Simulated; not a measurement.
**The Cr2NOS MXene monolayer between two gates**

Aim: charge, voltage and capacitance of the Cr2NOS MXene monolayer in a field-effect set-up.

Main program and level: unnamed code; plane-wave DFT, PBE-D3(BJ), built-in PAW, in the first sound run; inputs show where later runs differ.

### Step 1. Starting point

The cell holds 5 atoms: 1 S, 2 Cr, 1 N and 1 O. Its edges and angles: a = 2.764 Å, b = 2.764 Å, c = 40.790 Å, α = 90.0°, β = 90.0°, γ = 120.0°. Vacuum lies along c.

Coordinates:

```cif
data_structure
_symmetry_space_group_name_H-M 'P 1'
_symmetry_Int_Tables_number 1
_cell_length_a 2.7645
_cell_length_b 2.7645
_cell_length_c 40.7900
_cell_angle_alpha 90.000
_cell_angle_beta 90.000
_cell_angle_gamma 120.000
_cell_volume 269.97
loop_
_atom_site_label
_atom_site_type_symbol
_atom_site_fract_x
_atom_site_fract_y
_atom_site_fract_z
_atom_site_occupancy
S1 S 0.33333 0.66667 0.44006 1
Cr2 Cr 0.66667 0.33333 0.48069 1
N3 N 0.00000 0.00000 0.50743 1
Cr4 Cr 0.33333 0.66667 0.53418 1
O5 O 0.66667 0.33333 0.55994 1
```

### Step 2. Relaxing the slab

The starting cell is a guess, so the in-plane lattice and the atoms are relaxed first, with the slab cut off from its images along the normal.

Input file input.yaml:

```yaml
crystal:
  lattice:
    - [2.764476, 0.0, 0.0]
    - [-1.382238, 2.3941064442, 0.0]
    - [0.0, 0.0, 40.7899742894]
  atoms:
    - { symbol: S, position: [0.3333333333, 0.6666666667, 0.4400591153] }
    - { symbol: Cr, position: [0.6666666667, 0.3333333333, 0.4806930076], spin: 2.0 }
    - { symbol: "N", position: [0.0, 0.0, 0.507434593] }
    - { symbol: Cr, position: [0.3333333333, 0.6666666667, 0.5341761783], spin: 2.0 }
    - { symbol: O, position: [0.6666666667, 0.3333333333, 0.5599408847] }
  periodic: [true, true, false]
magnetization:
  spin_polarized: true
kpoints:
  mp_grid: { grid: [12, 12, 1] }
hamiltonian:
  xc: pbe
  dispersion: d3bj
scf:
  occupations: { method: fermi_dirac, width: 0.05 }
  convergence: { dr2_threshold: 1.0e-09 }
relax:
  f_tol: 0.004
  max_steps: 90
  cell: {}
output:
  write_potential: true
  write_density: true
  volumetric_format: npy
```

On the command line:

```console
dft run input.yaml --threads 4 --pin off --max-ram 12288MiB --backend cpu --events-out ev --progress --plain --runs-dir out
```

Numbers of over 12 decimals in the logs are rounded to 6 here.

The program printed:

```text
Warning: relax.cell: scf.convergence.dr2_threshold = 1e-9 eV is looser than the 2.25518465867e-10 eV advised for a relaxation that steers and ends on the stress (1e-10 eV for each atom of the cell: 5, times the square of relax.cell.stress_2d_tol = 0.05 N/m over 14.9 Å (the atoms' height at the walk's start and 5 Å past either face), 3.358e-2 GPa, over a crystal's default 0.05). What an SCF threshold leaves in a stress goes as its square root, and in the free energy as the threshold itself, and one threshold admits the most on a small cell: [figures from the program's tests cut] Set scf.convergence.dr2_threshold to 2.25518465867e-10 eV or tighter. [rest of the remark cut]
Engine: dft, aarch64-unknown-linux-gnu
Pseudopotentials: kind: paw
Pseudopotential: S, paw, valence charge 6, recommended cutoff 420 eV (normal), S.paw
Pseudopotential: Cr, paw, valence charge 14, recommended cutoff 420 eV (normal), Cr.paw
Pseudopotential: N, paw, valence charge 5, recommended cutoff 420 eV (normal), N.paw
Pseudopotential: O, paw, valence charge 6, recommended cutoff 420 eV (normal), O.paw
Functional definition: PBE
  parameter kappa = 0.804
  parameter beta = 0.066725
  exchange = pbe_x(kappa = kappa, mu = beta*pi^2/3)
  correlation = pbe_c(beta = beta)
Crystal: 5 atoms, lattice volume = 269.966 Å³
Basis set: ecut = 420 eV, 5297 PW (Γ), exchange–correlation on 40×40×576 points (8 copies of the dense FFT grid, shifted against one another)
Bands: 30, of which v1, the nominal top of the filled ones, is band 23 counted from 1 (22 counted from 0)
Symmetry: 6 space group operations
Space group: P3m1 (ITA 156), of the structure as read, at distance tolerance 6.5e-5 Å
Magnetic group: BNS 156.49 (UNI 1279), of the structure as read, at distance tolerance 6.5e-5 Å
k-points: 19 of 144 (time reversal used)
Non-local potential: S, projectors of the file, l = 0: 2, l = 1: 2, l = 2: 2
Non-local potential: Cr, projectors of the file, l = 0: 3, l = 1: 2, l = 2: 3, l = 3: 1
Non-local potential: N, projectors of the file, l = 0: 2, l = 1: 2, l = 2: 1
Non-local potential: O, projectors of the file, l = 0: 2, l = 1: 2, l = 2: 1
PAW form: soft (Blöchl's): semilocal exchange-correlation on the pseudo side does not see the compensation charge
PAW one-centre angular grid: S, 110 points (default); XC on 64 Gauss nodes
PAW one-centre angular grid: Cr, 590 points (default); XC on 64 Gauss nodes
PAW one-centre angular grid: N, 110 points (default); XC on 64 Gauss nodes
PAW one-centre angular grid: O, 110 points (default); XC on 64 Gauss nodes
Initial density: superposition of atomic densities (neutral atoms: chi_scale 0, normalization atom)
Starting moments: Σ|m| = 4 μB on 2 of 5 sites
Initial wavefunctions: pseudopotential atomic-orbital guess
Functional: x = pbe(κ = 0.804, μ = 0.219515), c = pbe(β = 0.066725)
SCF iter   1: F=—  HF=-8620.993810 eV  |F-HF|=—  |Δ(HF+E_count)|=         —  Δρ=6.46e-2 (↑6.46e-2 ↓4.96e-2)  dr2=3.75e1  dr2_m=4.16e-1  M=2.725 μB ∫|m|=2.952 μB  β_m=0.30  ethr=3.10e-3  ⟨swp⟩=18.6  Hψ=10465  notcnv=0
Mixer restart at iter 1: flushing history
preconditioner: auto → LDOS  [metal: Δε(μ)=0.007 eV  Ē_g=11.012 eV  σ=0.050 eV  W_gap=0.03  n_scr=26 (ndim 8)  ℏωp=12.2 eV  f_vac=0.792  D(μ)=3.19/eV (n_scr^D=18)]
spin=Collinear: LDOS preconditioning applied to the charge; magnetization (m = ρ↑ − ρ↓) channel mixes plain (no charge-response kernel on spin).
SCF iter   2: F=—  HF=-8614.320518 eV  |F-HF|=—  |Δ(HF+E_count)|=    6.67e0  Δρ=3.70e-2 (↑3.70e-2 ↓3.22e-2)  dr2=1.52e1  dr2_m=1.33e-1  M=2.820 μB ∫|m|=3.027 μB  β_m=0.51  ethr=3.10e-3  ⟨swp⟩=4.4  Hψ=3396  notcnv=0  defer=49
SCF iter   3: F=—  HF=-8610.937270 eV  |F-HF|=—  |Δ(HF+E_count)|=    3.38e0  Δρ=7.61e-3 (↑7.61e-3 ↓6.88e-3)  dr2=1.04e0  dr2_m=3.34e-2  M=2.767 μB ∫|m|=2.956 μB  β_m=0.54  ethr=3.10e-3  ⟨swp⟩=4.6  Hψ=3755  notcnv=0  defer=39
SCF iter   4: F=—  HF=-8610.915872 eV  |F-HF|=—  |Δ(HF+E_count)|=   2.14e-2  Δρ=4.51e-3 (↑4.51e-3 ↓4.46e-3)  dr2=2.55e-1  dr2_m=2.42e-2  M=2.720 μB ∫|m|=2.907 μB  β_m=0.77  ethr=2.30e-3  ⟨swp⟩=2.9  Hψ=1858  notcnv=0  defer=33
SCF iter   5: F=—  HF=-8611.054343 eV  |F-HF|=—  |Δ(HF+E_count)|=         —  Δρ=1.19e-2 (↑1.19e-2 ↓9.95e-3)  dr2=6.55e-2  dr2_m=2.94e-1  M=2.425 μB ∫|m|=2.589 μB  β_m=0.77  ethr=5.67e-4  ⟨swp⟩=3.6  Hψ=2428  notcnv=0  defer=33
SCF iter   6: F=—  HF=-8611.035133 eV  |F-HF|=—  |Δ(HF+E_count)|=   1.92e-2  Δρ=6.05e-3 (↑5.65e-3 ↓6.05e-3)  dr2=1.14e-2  dr2_m=8.38e-2  M=2.280 μB ∫|m|=2.439 μB  β_m=0.88  ethr=1.46e-4  ⟨swp⟩=3.4  Hψ=2567  notcnv=0  defer=33
SCF iter   7: F=—  HF=-8611.043988 eV  |F-HF|=—  |Δ(HF+E_count)|=   8.86e-3  Δρ=4.41e-3 (↑4.41e-3 ↓2.84e-3)  dr2=1.22e-2  dr2_m=3.16e-2  M=1.987 μB ∫|m|=2.172 μB  β_m=0.94  ethr=2.53e-5  ⟨swp⟩=3.7  Hψ=3087  notcnv=0  defer=31
SCF iter   8: F=—  HF=-8611.045571 eV  |F-HF|=—  |Δ(HF+E_count)|=   1.58e-3  Δρ=1.86e-3 (↑1.83e-3 ↓1.86e-3)  dr2=9.32e-2  dr2_m=3.55e-3  M=1.660 μB ∫|m|=2.263 μB  β_m=0.97  ethr=2.53e-5  ⟨swp⟩=3.6  Hψ=3004  notcnv=0  defer=31
SCF iter   9: F=—  HF=-8611.041096 eV  |F-HF|=—  |Δ(HF+E_count)|=   4.48e-3  Δρ=3.13e-3 (↑3.13e-3 ↓2.27e-3)  dr2=3.11e-2  dr2_m=1.63e-2  M=1.448 μB ∫|m|=2.517 μB  β_m=0.77  ethr=2.53e-5  ⟨swp⟩=3.6  Hψ=2982  notcnv=0  defer=30
SCF iter  10: F=—  HF=-8611.040378 eV  |F-HF|=—  |Δ(HF+E_count)|=   7.18e-4  Δρ=1.88e-4 (↑1.88e-4 ↓1.26e-4)  dr2=1.28e-3  dr2_m=1.35e-5  M=1.708 μB ∫|m|=2.273 μB  β_m=0.71  ethr=2.53e-5  ⟨swp⟩=3.0  Hψ=2713  notcnv=0  defer=30
SCF iter  11: F=—  HF=-8611.040346 eV  |F-HF|=—  |Δ(HF+E_count)|=   3.21e-5  Δρ=1.76e-4 (↑1.40e-4 ↓1.76e-4)  dr2=4.19e-5  dr2_m=5.75e-5  M=1.730 μB ∫|m|=2.260 μB  β_m=0.79  ethr=2.85e-6  ⟨swp⟩=2.8  Hψ=2074  notcnv=0  defer=30
SCF iter  12: F=—  HF=-8611.040336 eV  |F-HF|=—  |Δ(HF+E_count)|=   1.05e-5  Δρ=3.43e-5 (↑3.30e-5 ↓3.43e-5)  dr2=1.48e-5  dr2_m=2.04e-6  M=1.718 μB ∫|m|=2.273 μB  β_m=0.89  ethr=9.31e-8  ⟨swp⟩=3.8  Hψ=2888  notcnv=0  defer=30
SCF iter  13: F=—  HF=-8611.040337 eV  |F-HF|=—  |Δ(HF+E_count)|=   9.34e-7  Δρ=2.00e-5 (↑1.20e-5 ↓2.00e-5)  dr2=7.58e-7  dr2_m=5.73e-7  M=1.718 μB ∫|m|=2.273 μB  β_m=0.95  ethr=3.29e-8  ⟨swp⟩=1.7  Hψ=1386  notcnv=0  defer=30
SCF iter  14: F=—  HF=-8611.040337 eV  |F-HF|=—  |Δ(HF+E_count)|=   3.61e-7  Δρ=4.71e-6 (↑4.71e-6 ↓2.94e-6)  dr2=1.56e-7  dr2_m=1.97e-8  M=1.719 μB ∫|m|=2.272 μB  β_m=0.85  ethr=1.68e-9  ⟨swp⟩=3.4  Hψ=2597  notcnv=0  defer=30
[...]
relax step  12: F+E_penalty+E_count = -8611.89372745 eV  Δ(F+E_penalty+E_count) = -2.900e-3 eV  max|allowed force component| = 3.172e-2 eV/Å  Δτ_max = 0.0167 Å  P = -0.117 N/m  Ω = 316.638 Å³  energy of the carried Pulay correction = -2.223e-3 eV  fix = [c, alpha, beta]  reactions: c -0.000 N/m  (11 SCF iters, accepted)
relax step  13: F+E_penalty+E_count = -8611.89333380 eV  Δ(F+E_penalty+E_count) = +3.937e-4 eV  max|allowed force component| = 1.036e-1 eV/Å  Δτ_max = 0.0077 Å  P = +0.088 N/m  Ω = 316.725 Å³  energy of the carried Pulay correction = -2.272e-3 eV  fix = [c, alpha, beta]  (9 SCF iters, rejected (line search))
relax step  14: F+E_penalty+E_count = -8611.89385281 eV  Δ(F+E_penalty+E_count) = -1.254e-4 eV  max|allowed force component| = 8.341e-4 eV/Å  Δτ_max = 0.0010 Å  P = +0.001 N/m  Ω = 316.498 Å³  energy of the carried Pulay correction = -2.145e-3 eV  fix = [c, alpha, beta]  reactions: c +0.000 N/m  (8 SCF iters, accepted)
Basis set: ecut = 420 eV, 5993 PW (Γ), exchange–correlation on 48×48×576 points (8 copies of the dense FFT grid, shifted against one another)
iter 1 solved again at ethr=1.16e-7 eV; its pass at ethr=3.10e-3 eV (dr2=5.22e-5 eV) is discarded
SCF iter   1: F=—  HF=-8611.893723 eV  |F-HF|=—  |Δ(HF+E_count)|=         —  Δρ=4.71e-5 (↑4.71e-5 ↓4.65e-5)  dr2=1.15e-6  dr2_m=4.66e-7  M=0.492 μB ∫|m|=4.767 μB  β_m=0.65  ethr=1.16e-7  ⟨swp⟩=6.8  Hψ=15236  notcnv=0
preconditioner: auto → LDOS  [metal: Δε(μ)=0.014 eV  Ē_g=8.385 eV  σ=0.050 eV  W_gap=0.07  n_scr=20 (ndim 8)  ℏωp=11.2 eV  f_vac=0.804  D(μ)=3.76/eV (n_scr^D=18)]
spin=Collinear: LDOS preconditioning applied to the charge; magnetization (m = ρ↑ − ρ↓) channel mixes plain (no charge-response kernel on spin).
SCF iter   2: F=—  HF=-8611.895505 eV  |F-HF|=—  |Δ(HF+E_count)|=   1.78e-3  Δρ=1.65e-5 (↑1.65e-5 ↓1.62e-5)  dr2=2.06e-7  dr2_m=5.85e-8  M=0.492 μB ∫|m|=4.767 μB  β_m=0.59  ethr=2.57e-9  ⟨swp⟩=3.6  Hψ=2650  notcnv=0
SCF iter   3: F=—  HF=-8611.895945 eV  |F-HF|=—  |Δ(HF+E_count)|=   4.41e-4  Δρ=3.67e-6 (↑3.67e-6 ↓3.36e-6)  dr2=3.02e-8  dr2_m=2.93e-9  M=0.492 μB ∫|m|=4.767 μB  β_m=0.62  ethr=4.57e-10  ⟨swp⟩=4.0  Hψ=2575  notcnv=0
SCF iter   4: F=—  HF=-8611.895997 eV  |F-HF|=—  |Δ(HF+E_count)|=   5.18e-5  Δρ=8.33e-7 (↑8.33e-7 ↓7.96e-7)  dr2=7.86e-9  dr2_m=1.72e-10  M=0.492 μB ∫|m|=4.767 μB  β_m=0.66  ethr=6.70e-11  ⟨swp⟩=4.4  Hψ=2689  notcnv=0
SCF iter   5: F=—  HF=-8611.896000 eV  |F-HF|=—  |Δ(HF+E_count)|=   2.42e-6  Δρ=2.78e-7 (↑2.78e-7 ↓2.77e-7)  dr2=1.52e-9  dr2_m=1.57e-11  M=0.492 μB ∫|m|=4.767 μB  β_m=0.70  ethr=1.75e-11  ⟨swp⟩=2.8  Hψ=1920  notcnv=0
SCF iter   6: F=-8611.896000 eV  HF=-8611.896000 eV  |F-HF|=1.87e-8  |Δ(HF+E_count)|=   1.10e-7  Δρ=1.99e-7 (↑1.99e-7 ↓1.41e-7)  dr2=3.18e-10  dr2_m=4.44e-11  M=0.492 μB ∫|m|=4.767 μB  ethr=2.22e-12  ⟨swp⟩=12.2  Hψ=9150  notcnv=0
the starting moments were not kept: 1 of 2 ended reversed and 1 kept their direction, counting a site from 0.1 μB. The largest reversed, site 1 (counted from 0, in the order of the report's site_moments_mub), started with +2.0 μB and closes at -1.7e0 μB in its sphere.
SCF 15 converged in 6 iterations: F = -8611.896000 eV  dr2 = 3.18e-10
relax step  15: F+E_penalty+E_count = -8611.89599976 eV  Δ(F+E_penalty+E_count) = -2.147e-3 eV  max|allowed force component| = 5.186e-4 eV/Å  Δτ_max = 0.0000 Å  P = +0.013 N/m  Ω = 316.498 Å³  fix = [c, alpha, beta]  reactions: c +0.000 N/m  stress off target by 1.30e-2 N/m on what of the cell is left free  SCF on the basis re-selected at this cell (its energy is not comparable with the rows above)  (6 SCF iters)
basis re-selected at this cell: Δ(F+E_penalty+E_count) = -2.147e-3 eV, ΔP = +0.012 N/m vs the last step (what re-selecting the basis moved, of the pressure what is left beyond the Pulay correction that the steps carried, after the strain that the cell walked since its last selection, with what the two solves' SCF thresholds leave and, on support functions, any second-order correction that the steps lacked; it is no measure of the basis error at this ecutwfc). The dense FFT grid was sized anew with the basis: this SCF ran on 24×24×288 points, the steps before it on 20×20×288, so part of this shift can come from that change (see relax.cell in the input reference). [rest of the remark cut]
WARN: The output density's exchange-correlation potential varies sharply where the density is thin. Do not read a vacuum level from v_tot or v_xc, or from such a field of the output density. On a cell that repeats whose density bears no net charge and no dipole along the vacuum's axis use v_es (v_loc + v_h of the components); under efield.dipole_correction with no amplitude use v_es + v_field, which holds any externa [...]
SCF converged after 6 iterations
Magnetization: 0.4916 μB (22.7458 up, 22.2542 down)
Absolute magnetization: 4.7683 μB (∫|ρ↑−ρ↓|, with the PAW one-centre terms)
Spin contamination: 1.9148 ħ² per cell (⟨S²⟩ above its minimum at these occupations)
Per-site moments (μB) at R_I (Å): [(0.091336, 0.971650), (-1.711410, 0.817882), (0.034395, 0.817882), (1.992083, 0.798851), (-0.010325, 0.798851)]
Free energy (F): -8611.896000 eV
Harris-Foulkes:  -8611.896000 eV  (|F-HF|=1.87e-8)
Internal energy: -8611.865047 eV  (E = F + TS)
E sigma→0 (E₀):  -8611.880523 eV
Entropy (-TS):   -0.030953 eV (-6.191 meV/atom)
Fermi energy:    -6.046811 eV
--- Per-component energies (eV) ---
  E_band       = -1254.980711
  E_kinetic    = 1096.382575
  E_local      = -202089.909195  (includes V_loc(G=0)·N_el)
  E_nonlocal   = 282.397271
  E_hartree    = 100303.649331
  E_xc         = -509.549695
  E_vxc        = -613.295354  (∫ρ·V_xc dr)
  E_paw        = -3276.190455  (= ΣΔE_a)
  E_vpaw       = -537.855228  (= ΣTr[D̂ρ^β])
  E_aug_tail   = 0.003418  (compensation charges beyond the density's cutoff)
  E_ewald      = 95582.513419
  E_disp       = -1.161717  (pairwise vdW)
  E_smearing   = -0.030953  (= −TS)
  E_closure    = -0.000000  (closes the sum)
  Σ components = -8611.896000   (vs F -8611.896000, Δ=0.00e0)
--- Forces (eV/Å), atoms counted from 1 ---
  atom   1  S      0.00000000     0.00000000    -0.00008814
  atom   2  Cr     0.00000000     0.00000000    -0.00044530
  atom   3  N      0.00000000     0.00000000     0.00006996
  atom   4  Cr     0.00000000     0.00000000     0.00051956
  atom   5  O      0.00000000     0.00000000    -0.00005106
  max |Σ_I F_I| component: 5.01e-6 eV/Å
--- 2D stress c σ (N/m, compression-positive) ---
        0.013000      -0.000000       0.000000
       -0.000000       0.013000      -0.000000
        0.000000      -0.000000       0.000000
  P = ½ c Tr σ = 0.0130 N/m
--- Band table (eV; the first three rows and the last of 38) ---
  k-point 0 ↑: bands = [... 19 lower, -7.6220, -6.2547, -5.8188, -5.8188, -5.1266, -5.1266, -4.4131, -3.7306, ... 3 higher]
  k-point 1 ↑: bands = [... 19 lower, -7.5962, -6.5925, -6.0348, -6.0130, -5.0694, -4.8982, -4.2133, -3.9322, ... 3 higher]
  k-point 2 ↑: bands = [... 19 lower, -7.5077, -7.2575, -6.3872, -6.0523, -5.1048, -4.5277, -4.2633, -3.8671, ... 3 higher]
  k-point 18 ↓: bands = [... 19 lower, -9.1138, -6.6958, -6.3961, -6.3520, -4.5573, -4.4438, -3.9237, -3.5073, ... 3 higher]
  the weakly bound empty levels are not read free of the cell's end (no_gap_told)
--- Relaxed structure (13 steps of the walk, 10 accepted, 2 SCFs on fresh bases) ---
  F+E_penalty+E_count = -8611.89599976 eV   max|allowed force component| = 5.186e-4 eV/Å   (the final SCF, on the basis selected at the relaxed cell)
  cell:  # Å, volume = 316.4984 Å³
    - [2.993255, 0, 0]
    - [-1.496628, 2.592235, 0]
    - [0, 0, 40.7899742894]
  atoms:
    - { symbol: S, position: [0.333333, 0.666667, 0.442462] }
    - { symbol: Cr, position: [0.666667, 0.333333, 0.481703] }
    - { symbol: N, position: [-5.999751280814017e-19, -1.199950256167978e-18, 0.505531] }
    - { symbol: Cr, position: [0.333333, 0.666667, 0.535590] }
    - { symbol: O, position: [0.666667, 0.333333, 0.557017] }
```

Elapsed: 2.9 min, on 4 threads of Arm Neoverse V2, shared host; peak memory 0.84 GiB.

The steps of the relaxation:

```tsv
step	energy less that of the first step (eV)	largest force component (eV/Å)	volume (Å³)
1	0.0000	2.6460	269.97
2	-0.4515	1.3759	286.05
3	-0.7439	0.5944	313.79
4	-0.7661	0.4249	313.45
5	-0.7432	1.0523	314.27
6	-0.7821	0.1337	313.26
7	-0.7820	0.1820	313.22
8	-0.7846	0.0218	312.72
9	-0.7848	0.0091	312.36
10	-0.7847	0.0007	312.44
11*	-0.8505	0.0097	312.44
12	-0.8534	0.0317	316.64
13	-0.8530	0.1036	316.73
14	-0.8535	0.0008	316.50
15*	-0.8557	0.0005	316.50
```

Relaxation steps marked * repeat the geometry before them on a plane-wave basis chosen anew for their cell, so energy and pressure can jump there. Relaxation steps 5, 7, 13 were tried and not accepted.

The run keeps the 6 symmetry operations that it works with, so distortions that break them were not tested.

```tsv
cell as run	before	after	change
a (Å)	2.764	2.993	+8.3 %
b (Å)	2.764	2.993	+8.3 %
```

The atoms that moved most (Å, along periodic axes as changes of fractional coordinates times the final cell, across vacuum about the mean position):

```tsv
atom	dx	dy	dz	length
O5	0.000	0.000	-0.119	0.119
S1	0.000	0.000	0.098	0.098
N3	0.000	0.000	-0.078	0.078
Cr4	0.000	0.000	0.058	0.058
Cr2	0.000	0.000	0.041	0.041
```

Final coordinates:

```xyz
5
Lattice="2.9933 0.0000 0.0000 -1.4966 2.5922 0.0000 0.0000 0.0000 40.7900" Properties=species:S:1:pos:R:3
S     0.0000    1.7282   18.0480
Cr    1.4966    0.8641   19.6486
N     0.0000    0.0000   20.6206
Cr    0.0000    1.7282   21.8467
O     1.4966    0.8641   22.7207
```

This step gave:

```yaml
energy_at_zero_smearing: -8611.8805 eV
total_moment: 0.4916 μB
site_moments: 0.09134, -1.711, 0.03440, 1.992, -0.01032 μB
```

Site moment by atom:

```tsv
atom	site moment (μB)
S1	0.09
Cr2	-1.71
N3	0.03
Cr4	1.99
O5	-0.01
```

The lattice constant a goes from 2.764 to 2.993 Å.

(Part 1 of 4 ends here.)

[Logs are printed without paths, hosts, clocks, repeated set-up lines and the standing remarks that a program may print on its own settings, such as how far it seeks lower states.]

[Hosts, paths, dates, database ids (printed as entryN), source tags and the programs' standing remarks are cut or masked in the printed files.]

[Maps of the electrostatic potential energy from the program leave out the sawtooth potential of an applied field or a dipole correction, so their vacuum need not be flat; planar profiles and work functions include it.]
